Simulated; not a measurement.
# A ladder of settings on liquid K2CO3 at 1190 K (180 atoms), part 2 of 4

One fixed geometry of liquid K2CO3 at 1190 K (180 atoms) is solved on a ladder of settings. A setting counts as converged where the r.m.s. difference of forces stays under 1 % of the r.m.s. force.

Kohn-Sham DFT, PBE, PAW (set soft_2), plane waves.

The cell: 30 C, 90 O and 60 K. The starting topology of bonds comes from the classical model. The Brillouin zone is sampled at Γ only, in a cell whose shortest periodic width is 15 Å.

So far. Step 3 (Cutoff 250 eV): Forces differ from the reference by 300 meV/Å r.m.s., 12 % of their size, far over a tolerance of 1 %; the energy by +1094 meV/atom, the pressure by -0.043 GPa and the gap by -0.033 eV. The setting is coarser than the default on purpose. Step 4 (Functional r2SCAN (500 eV)): Forces differ from the reference by 233 meV/Å r.m.s., 9.3 % of their size; the pressure by -1.9 GPa and the gap by +0.49 eV.

## Step 5: Charge -1 (smearing 0.025 eV, spin polarised)

One electron is added with the atoms held, which probes the frontier levels; spin is allowed. Besides, the occupations change to fermi-dirac smearing of 0.025 eV.

This step: Kohn-Sham DFT, PBE, PAW (set soft_2), plane waves.

input.yaml

```yaml
crystal:
  lattice:
    - [15.35959, 0.0, 0.0]
    - [0.0, 15.35959, 0.0]
    - [0.0, 0.0, 15.35959]
  atoms:
    [... the 180 atom lines of step 2 ...]
total_charge: -1
kpoints:
  mp_grid: { grid: [1, 1, 1] }
hamiltonian:
  xc: pbe
scf:
  occupations: { method: fermi_dirac, width: 0.025 }
  lower_state_search: "off"
output:
  forces: true
  stress: true
  populations: true
  dos:
    method: { smearing: { sigma: 0.08 } }
    de: 0.1
    projected: { site_lists: { C: [C], K: [K], O: [O] } }
  eigenvalues: true
  write_density: true
  write_potential: true
  volumetric_format: npy
magnetization:
  spin_polarized: true
```

Started as:

```
$ dft run input.yaml --threads 16 --pin off --max-ram 31232MiB --backend cpu --events-out ev --progress --plain --runs-dir out
```

Numbers of over 12 decimals in the logs are rounded to 6 here.

The log of the run:

```text
[...]
Crystal: 180 atoms, lattice volume = 3623.588 Å³
Basis set: ecut = 420 eV, 70751 PW (Γ), exchange–correlation on 216×216×216 points (8 copies of the dense FFT grid, shifted against one another)
Bands: 781, of which v1, the nominal top of the filled ones, is band 601 counted from 1 (600 counted from 0)
Symmetry: 1 space group operations
[...]
k-points: 1
[...]
SCF iter   1: F=—  HF=-150981.140026 eV  |F-HF|=—  |Δ(HF+E_count)|=         —  Δρ=3.22e-2 (↑3.22e-2 ↓3.22e-2)  dr2=2.53e2  dr2_m=0.00e0  M=0.000 μB ∫|m|=0.000 μB  β_m=0.30  ethr=3.10e-3  ⟨swp⟩=7.0  Hψ=3382  notcnv=0  defer=135
[...]
spin=Collinear: Kerker preconditioning applied to the charge; magnetization (m = ρ↑ − ρ↓) channel mixes plain (no charge-response kernel on spin).
SCF iter   2: F=—  HF=-150948.188257 eV  |F-HF|=—  |Δ(HF+E_count)|=    3.30e1  Δρ=2.27e-2 (↑2.27e-2 ↓2.27e-2)  dr2=1.26e2  dr2_m=0.00e0  M=0.000 μB ∫|m|=0.000 μB  β_m=0.60  ethr=3.10e-3  ⟨swp⟩=2.0  Hψ=1428  notcnv=0  defer=166
[...]
spin=Collinear: Resta preconditioning applied to the charge; magnetization (m = ρ↑ − ρ↓) channel mixes plain (no charge-response kernel on spin).
SCF iter   3: F=—  HF=-150959.326551 eV  |F-HF|=—  |Δ(HF+E_count)|=    1.11e1  Δρ=3.88e-2 (↑3.88e-2 ↓3.88e-2)  dr2=6.26e2  dr2_m=0.00e0  M=0.000 μB ∫|m|=0.000 μB  β_m=0.34  ethr=3.10e-3  ⟨swp⟩=3.0  Hψ=1936  notcnv=0  defer=172  recentre
SCF iter   4: F=—  HF=-150909.437792 eV  |F-HF|=—  |Δ(HF+E_count)|=    4.99e1  Δρ=7.04e-3 (↑7.04e-3 ↓7.04e-3)  dr2=1.67e1  dr2_m=0.00e0  M=0.000 μB ∫|m|=0.000 μB  β_m=0.47  ethr=3.10e-3  ⟨swp⟩=3.0  Hψ=1681  notcnv=0  defer=166
[...]
SCF iter  19: F=—  HF=-150905.093988 eV  |F-HF|=—  |Δ(HF+E_count)|=   8.23e-7  Δρ=9.89e-7 (↑9.89e-7 ↓9.89e-7)  dr2=1.89e-7  dr2_m=0.00e0  M=0.000 μB ∫|m|=0.000 μB  β_m=0.65  ethr=1.96e-10  ⟨swp⟩=3.0  Hψ=1477  notcnv=0  defer=172
SCF iter  20: F=-150905.093988 eV  HF=-150905.093988 eV  |F-HF|=3.43e-9  |Δ(HF+E_count)|=   5.65e-8  Δρ=5.67e-7 (↑5.67e-7 ↓5.67e-7)  dr2=5.38e-8  dr2_m=0.00e0  M=0.000 μB ∫|m|=0.000 μB  ethr=8.33e-12  ⟨swp⟩=22.0  Hψ=6856  notcnv=0
SCF 1 converged in 20 iterations: F = -150905.093988 eV  dr2 = 5.38e-8
[...]
SCF converged after 20 iterations
Magnetization: 0.0000 μB (600.5000 up, 600.5000 down)
Absolute magnetization: 0.0000 μB (∫|ρ↑−ρ↓|)
[...]
Per-site moments (μB) at R_I (Å): [(0.0, 0.496161), (0.0, 0.537108), (0.0, 0.508440), (0.0, 0.496161), (0.0, 0.474677), (0.0, 0.535760), (0.0, 0.474677), (0.0, 0.541362), [...]
Free energy (F): -150905.093988 eV
[...]
Internal energy: -150905.059324 eV  (E = F + TS)
E sigma→0 (E₀):  -150905.076656 eV
Entropy (-TS):   -0.034664 eV (-0.193 meV/atom)
Fermi energy:    5.053256 eV
[...]
Σ components = -150905.093988   (vs F -150905.093988, Δ=0.00e0)
--- Forces (eV/Å), atoms counted from 1 ---
  atom   1  C      0.40050437    -0.84090486     3.22569885
  atom   2  O      1.23625535    -1.55564439     1.13413232
  atom   3  O      3.81830521     3.76787823     0.10259916
  atom   4  O     -4.98719976    -1.07890548    -4.00201488
[...]
atom 180  K      0.55158269    -0.55264849    -0.22919613
  max |Σ_I F_I| component: 1.19e-4 eV/Å
--- Stress (GPa, compression-positive) ---
        4.504878       0.209788      -0.974545
        0.209788       3.633248      -0.129627
       -0.974546      -0.129626       5.751768
  P = ⅓ Tr σ = 4.6300 GPa (46.300 kbar)
--- Band table (eV) ---
[...]
--- Löwdin populations: 180 sites ---
  site symbol       q [e]    m [muB]
     0      C      3.3193     0.0000
     1      O      6.7392     0.0000
     2      O      6.6737     0.0000
[...]
179      K      8.1624     0.0000
  spilling = 0.008680 (of n_electrons = 1201.000000)
```

The job ended after 1.9 min (16 threads of Arm Neoverse V1, shared host; peak memory 11 GiB; 28 min of CPU time).

The program notes that spin was on with no starting moments.

Keys that differ from the reference: magnetization.spin_polarized = true, scf.lower_state_search = "off", scf.occupations.method = "fermi_dirac", scf.occupations.width = 0.025 and total_charge = -1.

Forces differ from the reference by 54 meV/Å r.m.s., 2.1 % of their size. It took 1.9 times the reference's time (shared host, so rough). The two runs also began from different starting densities, which bears on cycles and time. The charged cell sits on a uniform background, and 2 levels, counted over both spins, are partly filled, with a moment of 0.00 μB; smearing, self-interaction or a start without moments can each leave the charge so.

Read from the output:

| Property | Result |
| --- | --- |
| free energy | -150905.0940 eV |
| free energy per atom | -838.3616 eV/atom |
| SCF cycles | 20 |
| pressure | 4.63 GPa |
| r.m.s. force component | 2.5 eV/Å |
| longest force | 13.2 eV/Å |
| Fermi energy | 5.053 eV |
| levels partly filled by over 2 per cent | 2 |
| spilling of the projection | 0.00868 |

Length of the force by element:

| element | coordination | atoms | mean length of the force (eV/Å) | spread | least | most |
| --- | --- | --- | --- | --- | --- | --- |
| C | all | 30 | 5.51 | 2.66 | 1.59 | 11.3 |
| K | all | 60 | 0.661 | 0.303 | 0.239 | 1.69 |
| O | all | 90 | 4.14 | 2.75 | 0.51 | 13.2 |

Löwdin charges by element (they lack the spilled electrons, 0.058 e an atom on average):

| element | coordination | atoms | mean charge (e) | spread | least | most |
| --- | --- | --- | --- | --- | --- | --- |
| C | all | 30 | 0.652 | 0.0261 | 0.583 | 0.694 |
| K | all | 60 | 0.835 | 0.0131 | 0.786 | 0.867 |
| O | all | 90 | -0.669 | 0.0485 | -0.773 | -0.553 |

States in the cell by windows of 1 eV, zero at the Fermi level; the larger projections on atomic orbitals stand beside the total:

| from (eV) | to (eV) | total up | total down | O p | K s | C p | K p |
| --- | --- | --- | --- | --- | --- | --- | --- |
| -18 | -17 | 1.0 | 1.0 | 0.0 | 0.0 | 0.0 | 2.0 |
| -17 | -16 | 29.2 | 29.2 | 0.3 | 0.2 | 0.1 | 57.8 |
| -16 | -15 | 107.8 | 107.8 | 1.8 | 0.6 | 0.3 | 212.5 |
| -15 | -14 | 42.0 | 42.0 | 0.9 | 0.2 | 0.1 | 82.5 |
| -14 | -11 | 0.0 | 0.0 | 0.0 | 0.0 | 0.0 | 0.0 |
| -11 | -10 | 4.4 | 4.4 | 4.8 | 0.3 | 0.1 | 0.1 |
| -10 | -9 | 24.4 | 24.4 | 27.4 | 1.3 | 1.2 | 0.6 |
| -9 | -8 | 61.0 | 61.0 | 75.5 | 1.3 | 28.8 | 1.2 |
| -8 | -7 | 30.2 | 30.2 | 39.6 | 0.5 | 10.2 | 0.4 |
| -7 | -6 | 0.0 | 0.0 | 0.0 | 0.0 | 0.0 | 0.0 |
| -6 | -5 | 1.2 | 1.2 | 2.3 | 0.0 | 0.0 | 0.0 |
| -5 | -4 | 59.1 | 59.1 | 112.8 | 2.2 | 0.3 | 0.6 |
| -4 | -3 | 55.9 | 55.9 | 107.6 | 1.4 | 0.3 | 0.4 |
| -3 | -2 | 22.9 | 22.9 | 44.6 | 0.2 | 0.0 | 0.1 |
| -2 | -1 | 10.8 | 10.8 | 21.1 | 0.1 | 0.0 | 0.0 |
| -1 | 0 | 0.6 | 0.6 | 0.1 | 0.9 | 0.0 | 0.0 |
| 0 | 1 | 7.7 | 7.7 | 1.9 | 9.2 | 1.2 | 0.1 |
| 1 | 2 | 16.0 | 16.0 | 2.9 | 19.3 | 2.2 | 0.2 |
| 2 | 3 | 32.9 | 32.9 | 6.8 | 23.3 | 6.6 | 0.2 |
| 3 | 4 | 54.3 | 54.3 | 9.7 | 19.5 | 10.2 | 0.1 |

The curve was stored every 0.10 eV, coarse against its broadening of 0.08 eV, so these counts are rough.

Between -26 and -18 eV lie 180 more states.

The stored curve holds about 1081 of the 1201 electrons; the rest, give or take the few that broadening carries across the Fermi level, lie in deeper levels below its range.

The levels nearest the highest filled one (over half full), pooled over k-points and spins:

| level less the highest filled one (eV) | occupation |
| --- | --- |
| -0.114 | 1 |
| -0.114 | 1 |
| -0.103 | 1 |
| -0.103 | 1 |
| 0 | 1 |
| 0 | 1 |
| 1.39 | 0.5 |
| 1.39 | 0.5 |
| 1.67 | 0 |
| 1.67 | 0 |
| 1.88 | 0 |
| 1.88 | 0 |

Electrostatic potential energy in the ab plane at fractional z = 0.021, with atoms of C and O and K within 0.2 Å of it. With pseudopotentials it is smooth inside the atoms' cores, unlike the true potential.

Ten even steps from '0' (-40 eV) to '9' (9 eV), each cell a mean:
```
9888999985126999999888899999999999999999999
9988999994004999998764468999999999999999999
9999999998558999998610027899999999999999999
9999999999999999998742258999999999999866688
8999999999999999999888889999999999998510158
8877774369999999999999999996569999998621368
8720131039999999999999999972016899999888889
9731277899999999999999999997400353589999999
9988899999999999999999999997411353589999889
7899999999999999999999999982017999999987545
4789999999999999999999999997579999999984000
6889999997689999999999999999999999999986312
8999999950049998889999999999999999999999888
9999998631479988889999999888899999999999999
9999997100589988888999988777889999877999999
9999998645899988888999988877889999401699999
8899999999999999899999999988999999744899888
8899999999999999999999999999999999999999888
9999875457899999999999999999999999999999999
9999730004899999999973257789999999888899999
9999852136899999999961010027999998876789999
9999988888999999999998861038999998876689999
9999999987567999999999983259999999888899999
9988999872004899999999997789999999999999999
```
Columns run along a (15.4 Å; values clipped at the 3rd and 97th percentile), rows up along b (15.4 Å). Atoms in or near the plane, at fractional coordinates: C at (0.24, 0.01), O at (0.25, 0.93), C at (0.58, 0.12), O at (0.51, 0.16), C at (0.70, 0.66), O at (0.66, 0.73), C at (0.20, 0.39), O at (0.23, 0.47), C at (0.08, 0.71), O at (0.16, 0.73), K at (0.17, 0.17).

Valence density in the ab plane at fractional z = 0.021, with atoms of C and O and K within 0.2 Å of it. It is the smooth field of the valence electrons, not physical close to the nuclei.

Ten steps, logarithmic in the rise over the least value, from '0' (0.0 e/Å³) to '9' (6.1 e/Å³), each cell a mean:
```
2221000246876310000011112211111112221112332
1110000247997410001356652100000112332123432
0000000135775310002588874100000001221112221
0000000011221100001467763100000000011355531
1001123321000000000123220011221000013688863
1234467874100000000000000246874210012578752
3566779984200000000000001369996433321233322
3566655542100000010000001246777678752100011
2333321111000012332100001245777678752100111
4211000000000023443110001368986433321014666
6310000011110012222111000246764210000136898
5200001256653111111222100012221000000025787
1000002479985212211222100000000000000012333
0000013578763211211111000122100000122122110
0000024677531111110000001344310013465422110
1000023565421001110000001233210124799732111
2100012232110000000000000011000014687531233
2100011211000000000000000000000001233211233
2100246664100000000123431111100000000001122
3211478986310000001368975444321000112111244
3211367875211100001379987765421001345432244
1100023332334320000235567764311001345531112
0000000124565421000011358874211000122210000
1111000246776420000001246653212111100001111
```
Columns run along a (15.4 Å), rows up along b (15.4 Å). Atoms in or near the plane, at fractional coordinates: C at (0.24, 0.01), O at (0.25, 0.93), C at (0.58, 0.12), O at (0.51, 0.16), C at (0.70, 0.66), O at (0.66, 0.73), C at (0.20, 0.39), O at (0.23, 0.47), C at (0.08, 0.71), O at (0.16, 0.73), K at (0.17, 0.17).

## Step 6: Support functions medium

The cell is solved in localised support functions. Besides, the program derives a nominal cutoff of 464 eV for this run, against the reference's 420.

This step: Kohn-Sham DFT, PBE, PAW (set soft_2), localised support functions (medium).

input.yaml, the sections that differ from step 5:

```yaml
scf:
  occupations: { method: gaussian, width: 0.05 }
  eigensolver: { kind: { support_functions: { accuracy: medium } } }
  mixing: { beta: 0.4 }
  max_iter: 150
output:
  forces: true
  stress: true
  populations: true
  dos:
    method: { smearing: { sigma: 0.15 } }
    de: 0.1
    projected: { site_lists: { C: [C], K: [K], O: [O] } }
  eigenvalues: true
# crystal, kpoints, hamiltonian: as in step 5
# total_charge: removed
# magnetization: removed
```

The log of the run:

```text
Warning: scf.eigensolver.kind.support_functions: disabling space-group detection — the functions' gradient is summed over unrotated k-points, so no spatial operation reduces the k-mesh or symmetrises the density; time reversal is kept, so that k and −k are solved as one point where they differ and the mesh holds both, and exact exchange and, on two spinor components, a DFT+U term hold to it where the run has them: [...]
Warning: basis.ecutwfc = 464 eV, auto-derived: no grid that the accuracy of the support functions lays serves the files at the lower one that their records recommend; a deck with other species or settings can derive another value
settings of this run that can trade accuracy for cost: scf.eigensolver.kind.support_functions [...]
[...]
Crystal: 180 atoms, lattice volume = 3623.588 Å³
Basis set: ecut = 464 eV, 82057 PW (Γ), exchange–correlation on 240×240×240 points (8 copies of the dense FFT grid, shifted against one another)
Bands: 720, of which v1, the nominal top of the filled ones, is band 600 counted from 1 (599 counted from 0)
Symmetry: 1 space group operations
k-points: 1
[...]
SCF iter   1: F=—  HF=-150902.140118 eV  |F-HF|=—  |Δ(HF+E_count)|=         —  Δρ=6.70e-2  dr2=2.24e2  ethr=1.00e-1
[...]
SCF iter  18: F=—  HF=-150910.937770 eV  |F-HF|=—  |Δ(HF+E_count)|=   1.69e-3  Δρ=1.19e-5  dr2=5.81e-6  ethr=1.28e-9  κ⁻¹=2.0e-5(r=7)
SCF iter  19: F=-150910.939171 eV  HF=-150910.939171 eV  |F-HF|=3.59e-7  |Δ(HF+E_count)|=   1.40e-3  Δρ=4.86e-6  dr2=1.61e-6  ethr=4.84e-10
SCF 1 converged in 19 iterations: F = -150910.975569 eV  dr2 = 1.61e-6
[...]
output.dos: on the support functions the solved levels are converged up to 3.935 eV from the Fermi level, so that the curves end at 3.064 eV, below the run's highest bands: a larger scf.n_extra_bands or scf.max_iter (beside forces or a stress its default or more) can extend them
SCF converged after 19 iterations
Stability not checked: this state was not tested for a lower state beside it, because the mixer in use, unlike msr1, does not test its closes by its own steps (another_mixer; see scf.mixing.algorithm and scf.lower_state_search)
Free energy (F): -150910.975569 eV
[...]
Internal energy: -150910.975569 eV  (E = F + TS)
E sigma→0 (E₀):  -150910.975569 eV
Fermi energy:    4.385405 eV
[...]
Σ components = -150910.975569   (vs F -150910.975569, Δ=0.00e0)
--- Forces (eV/Å), atoms counted from 1 ---
  atom   1  C      0.33779287    -0.87761615     3.20701098
  atom   2  O      1.25561172    -1.53605913     1.13769555
  atom   3  O      3.85274399     3.80762142     0.11953564
  atom   4  O     -4.93578824    -1.06630411    -3.97257806
[...]
atom 180  K      0.57276921    -0.55355362    -0.23420338
  max |Σ_I F_I| component: 1.59e-3 eV/Å
--- Stress (GPa, compression-positive) ---
        4.540570       0.207877      -0.966220
        0.207876       3.682098      -0.113374
       -0.966220      -0.113374       5.751748
  P = ⅓ Tr σ = 4.6581 GPa (46.581 kbar)
--- Band table (eV) ---
[...]
--- Löwdin populations: 180 sites ---
  site symbol       q [e]
     0      C      3.3189
     1      O      6.7376
     2      O      6.6738
[...]
179      K      8.1506
  spilling = 0.008649 (of n_electrons = 1200.000000)
[...]
```

Run time: 2.6 min. Hardware: 16 threads; peak memory 8.1 GiB.

The program notes that the band table was not solved further than the SCF left it and it switched symmetry off.

Keys that differ from the reference: support_functions.accuracy = "medium", scf.max_iter = 150 and scf.mixing.beta = 0.4.

Forces differ from the reference by 6.4 meV/Å r.m.s., 0.25 % of their size, well within a tolerance of 1 %; the energy by -4.9 meV/atom. It took 2.6 min and 19 cycles; the reference's time can't be set against it, since the two runs asked for unlike analyses. The two runs also began from different starting densities, which bears on cycles and time.

(Part 2 of 4 ends here.)

[Logs are printed without paths, hosts, clocks, repeated set-up lines and the standing remarks that a program may print on its own settings, such as how far it seeks lower states.]

[Hosts, paths, dates, database ids (printed as entryN), source tags and the programs' standing remarks are cut or masked in the printed files.]
